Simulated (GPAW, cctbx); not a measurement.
# By hand: from a DFT structure factor to an extinction distance in (ZrN)1(ZrC)1

(ZrN)1(ZrC)1, P4/mmm (no. 123), a = 3.2830 Å, b = 3.2830 Å, c = 4.6441 Å, α = 90.00°, β = 90.00°, γ = 90.00°.

```csv
atom,mult.,x,y,z
Zr1,1,0,0,0
Zr2,1,1/2,1/2,1/2
N1,1,1/2,1/2,0
C1,1,0,0,1/2
```

The cell is a (ZrN)1(ZrC)1 superlattice along [001] of the rock-salt type, started at the mean lattice constant and relaxed freely, with no substrate.

A DFT run (GPAW, PBE, 550 eV, 8×8×6 k-points (along the axes of the calculation cell), Fermi–Dirac width 0.1 eV) gives the static X-ray structure factor of 101 as 54.720 e for the conventional cell; superposed free atoms give 55.440 e. **Problem.** Find the Fourier component V of the crystal potential and the two-beam extinction distance at 80 kV in both cases.

## 1. Geometry

The cell volume is Ω = 50.06 Å³ and d(101) = 2.6808 Å, so g = 1/d = 0.3730 Å⁻¹.

## 2. The nuclei

Electrons feel nuclei as well as electrons, so the nuclear charges are summed with the same phases.

Phase sums Σ exp(2πi h·x), turned so that the total is real and positive: Zr +2.000, N -1.000, C -1.000. Then F_Z = 40 × (+2.000) + 7 × (-1.000) + 6 × (-1.000) = 67.00 e. The electron term has the same sign for this reflection.

## 3. Mott–Bethe

Poisson's equation, term by term, gives V = (e/4πε₀)(F_Z − F)/(πΩg²), with e/4πε₀ = 14.3996 V Å.

The prefactor is 14.3996 × 2.6808²/(π × 50.06) = 0.65808 V per electron. Free atoms: (67.00 − 55.440) × 0.65808 = 7.607 V. Crystal: (67.00 − 54.720) × 0.65808 = 8.081 V. F changes by -1.30 % and V by +6.2 %: the same 0.72 e is measured against F_Z − F = 11.6 e in place of F = 55.4 e.

## 4. Extinction distance

In the two-beam case ξ = 1/(λU) with U = 2γm₀eV/h², that is ξ = 150.41 V Å²/(γλV).

At 80 kV, λ = 0.04176 Å and γ = 1.1566. Free atoms: ξ = 409 Å. Crystal: ξ = 385 Å. The thickness fringes go as sin²(πt/ξ), so the two patterns slip by a quarter of a period when t|1/ξ₁ − 1/ξ₀| = 1/4, at t ≈ 164 nm. Thermal motion, absorption and many-beam coupling, left out here, change a real pattern.

## 5. Answer

V(101) is 8.08 V against 7.61 V, and ξ is 385 against 409 Å. Limits: static atoms, two beams.

Run times and hardware (Zr2CN), on shared hosts:

| program | run | level | atoms | k-mesh | cutoff | hardware | wall time |
| --- | --- | --- | --- | --- | --- | --- | --- |
| GPAW | relaxation | PBE | 4 | 7×7×5 | 900 eV | 4 MPI ranks of Arm Neoverse V1 | 33 s |
| GPAW | SCF and density | PBE | 4 | 8×8×6 | 550 eV | 4 MPI ranks of Arm Neoverse V1 | 15 s |
| cctbx | structure factors | – | – | – | – | 1 thread of Arm Neoverse V1 | 0.28 s |

Each time is that of one step. Some steps read the files of earlier runs, which need not all be listed here.

[Outputs are excerpts: Python notices, other lines and further rows are left out; steps that failed or that the build refused (PBEsol, TPSS) are not shown.]

[Logs are printed without paths, hosts, clocks, repeated set-up lines and the standing remarks that a program may print on its own settings, such as how far it seeks lower states.]
